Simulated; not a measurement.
Computed results, one entry a study.

```xyz
4
Lattice="4.106 0.000 0.000 -2.053 3.556 0.000 0.000 0.000 8.024" Properties=species:S:1:pos:R:3 pbc="T T T" subject="SnPb (model cell, started as NiAs type): phonons and vibrational spectra" method="DFT LDA, scalar-relativistic, plane waves, PAW; PAW set soft_1" program="unnamed code" settings_of_one_run="cutoff 420 eV, 12×12×6 k-mesh, 3×3×2 q-mesh, Methfessel-Paxton occupations, smearing width 0.2 eV, PAW set soft 1" cost="2 runs, 28 min in all on 4 threads of Arm Neoverse V1, shared host (the runs of this entry)" notes="The structure was built from a prototype and need not be the compound’s stable phase. The program’s warnings: phonon interpolation lacks quadrupole term and vibrations at or below zero. With no gap, or one that is small against the smearing, the frequencies hang on the k mesh and the smearing, most of all near Kohn anomalies. Spin-orbit coupling is left out, which can matter for the heavy elements here. The PAW files were made for PBE and serve the other functionals too. The starting cell was built on a prototype and not taken from a measurement, so the phase need not exist. These are harmonic frequencies at zero temperature: anharmonic shifts, linewidths and thermal expansion are left out." space_group_within_0p01_a="P6_3/mmc" volume_per_atom="29.3 Å³" electronic_character="no gap on this mesh" highest_optical_mode_at_the_zone_centre_no_lo_to_term="118 cm⁻¹" lowest_optical_zone_centre_mode="54.4 cm⁻¹" lowest_mode_on_the_q_mesh_acoustic_modes_at_gamma_apart="-24.7 cm⁻¹" highest_frequency_on_the_path_or_at_a_solved_wavevector="118 cm⁻¹" imaginary_modes_on_the_3x3x2_q_mesh="yes"
Pb    0.000    0.000    0.000
Pb    0.000    0.000    4.012
Sn    0.000    2.371    2.006
Sn    2.053    1.185    6.018
```

[Logs are printed without paths, hosts, clocks, repeated set-up lines and the standing remarks that a program may print on its own settings, such as how far it seeks lower states.]

[Hosts, paths, dates, database ids (printed as entryN), source tags and the programs' standing remarks are cut or masked in the printed files.]
